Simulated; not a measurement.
# Calculated records

```cif
data_ptses
_symmetry_space_group_name_H-M 'P 1'
_symmetry_Int_Tables_number 1
_cell_length_a 3.5939
_cell_length_b 3.5939
_cell_length_c 38.1000
_cell_angle_alpha 90.000
_cell_angle_beta 90.000
_cell_angle_gamma 120.000
_cell_volume 426.18
loop_
_atom_site_label
_atom_site_type_symbol
_atom_site_fract_x
_atom_site_fract_y
_atom_site_fract_z
_atom_site_occupancy
Pt1 Pt 0.00000 0.00000 0.43769 1
S2 S 0.33333 0.66667 0.46909 1
Se3 Se 0.66667 0.33333 0.40248 1
Pt4 Pt 0.66667 0.33333 0.56231 1
S5 S 0.00000 0.00000 0.53119 1
Se6 Se 0.33333 0.66667 0.59752 1
_calc_subject 'PtSSe/PtSSe (1T bilayer): band gap by G0W0 on HSE06'
_calc_method 'G0W0 on HSE06, plane waves, PAW; PAW set soft_1 (and 1 further level or step)'
_calc_program 'unnamed code'
_calc_settings_of_one_run 'cutoff 420 eV, 6×6×1 k-mesh, PAW set soft 1, empty bands 292, screening cutoff 45 eV, screening contour deformation, QP bands (v2, c2), shift 2, flipped 1'
_calc_cost '2 runs, 8.9 min in all on 8 threads of Arm Neoverse V1, shared host (the runs of this entry)'
_calc_notes 'In doubt: masses and optical values from hybrid runs of this build are listed as unsure (in some of the runs), which bears on the screening that GW takes from such a start. Values taken over the cell’s volume include its vacuum. The program’s warnings: metallic iterate. The structure was relaxed with PBEsol-D3(BJ). Limits: coarse mesh for a sheet; no spin polarisation; d states lean on the start; no spin-orbit coupling. For the G0W0 step: the program’s warnings for this run: metallic iterate. The runs have no spin polarisation, and the cell holds Pt; whether a magnetic state lies lower is not shown here.'
_calc_hse06_gap_over_mesh_and_listed_points '1.122 eV, from k = (0.067, 0.067, 0.000) to k = (0.267, 0.267, 0.000)'
_calc_g0w0_hse06_gap_over_6_of_7_irreducible_mesh_points '1.727 eV, from k = (0.000, 0.167, 0.000) to k = (0.333, 0.333, 0.000)'
_calc_gw_settings '6×6×1 mesh, 292 empty bands, screening to 45 eV, PAW set soft_1 files'
_calc_known_limits 'finite bands, screening cutoff and k mesh; no spin-orbit coupling in G0W0; no spin polarisation'
```

[Paths, hosts, dates, memory and timing lines, banners, echoed tables and standing remarks are left out of the program output.]

[Logs are printed without paths, hosts, clocks, repeated set-up lines and the standing remarks that a program may print on its own settings, such as how far it seeks lower states.]

[Runs of the session that timed out or met a known fault of the program may be left out.]

[Cells called generated may have been cut or substituted from an entry of the Crystallography Open Database or the Materials Project.]

[Hosts, paths, dates, database ids (printed as entryN), source tags and the programs' standing remarks are cut or masked in the printed files.]
